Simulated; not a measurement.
# Calculated records

**Simulated STM of 1T-PdSeTe, 2 layers, AA**

The cell holds 6 atoms: 2 Te, 2 Pd and 2 Se. Its edges and angles: a = 3.827 Å, b = 3.827 Å, c = 24.527 Å, α = 90.0°, β = 90.0°, γ = 120.0°. Vacuum lies along c.

```xyz
6
Lattice="3.8269 0.0000 0.0000 -1.9135 3.3142 0.0000 0.0000 0.0000 24.5273" Properties=species:S:1:pos:R:3
Te    1.9135    1.1047    8.5000
Pd    0.0000    0.0000    9.9350
Se    0.0000    2.2095   11.1652
Te    1.9135    1.1047   13.4275
Pd    0.0000    0.0000   14.7977
Se    0.0000    2.2095   16.0273
```

| Quantity | Value |
| --- | --- |
| method | plane-wave DFT, LDA, built-in PAW; Tersoff-Hamann images (and 1 further level or step) |
| program | unnamed code |
| settings of one run | cutoff 420 eV, 18×18×1 k-mesh, smearing width 0.05 eV, surface 1T-PdSeTe, 2 layers, AA, biases (-1.2, -2, -2.8, 1.2, 2, 2.8) V, heights (3, 4.5) Å |
| cost | 4 runs, 9.2 min in all on 2 threads of Arm Neoverse N1, shared host (the runs of this entry) |
| notes | The program’s warnings: xc potential rough in thin density. The main runs have no spin polarisation; a magnetic state could lie lower and would change these results. Spin-orbit coupling is left out, which matters for the bands of elements this heavy. |
| work function | 5.53 eV |
| filled states, sample bias -1.2 V, setpoint the mean density at 3 Å | corrugation 0.46 Å, highest over Se |
| filled states, sample bias -1.2 V, setpoint the mean density at 4.5 Å | corrugation 0.15 Å, highest over Se |
| filled states, sample bias -2 V, setpoint the mean density at 3 Å | corrugation 0.53 Å, highest over Se |
| filled states, sample bias -2 V, setpoint the mean density at 4.5 Å | corrugation 0.18 Å, highest over Se |
| filled states, sample bias -2.8 V, setpoint the mean density at 3 Å | corrugation 0.50 Å, highest over Se |
| filled states, sample bias -2.8 V, setpoint the mean density at 4.5 Å | corrugation 0.18 Å, highest over Se |
| empty states, sample bias +1.2 V, setpoint the mean density at 3 Å | corrugation 0.37 Å, highest over Se |
| empty states, sample bias +1.2 V, setpoint the mean density at 4.5 Å | corrugation 0.14 Å, highest over Se |
| empty states, sample bias +2 V, setpoint the mean density at 3 Å | corrugation 0.38 Å, highest over Se |
| empty states, sample bias +2 V, setpoint the mean density at 4.5 Å | corrugation 0.16 Å, highest over Se |
| empty states, sample bias +2.8 V, setpoint the mean density at 3 Å | corrugation 0.38 Å, highest over Se |
| empty states, sample bias +2.8 V, setpoint the mean density at 4.5 Å | corrugation 0.16 Å, highest over Se |

The bright spots lie over Se in the filled states and over Se in the empty states, with corrugations from 0.14 to 0.53 Å. Between 3 and 5 Å the density falls as exp(−2κz) with κ from 1.22 to 1.35 Å⁻¹, so the current drops by a factor of 11 to 15 per ångström.

[Logs are printed without paths, hosts, clocks, repeated set-up lines and the standing remarks that a program may print on its own settings, such as how far it seeks lower states.]

[Hosts, paths, dates, database ids (printed as entryN), source tags and the programs' standing remarks are cut or masked in the printed files.]
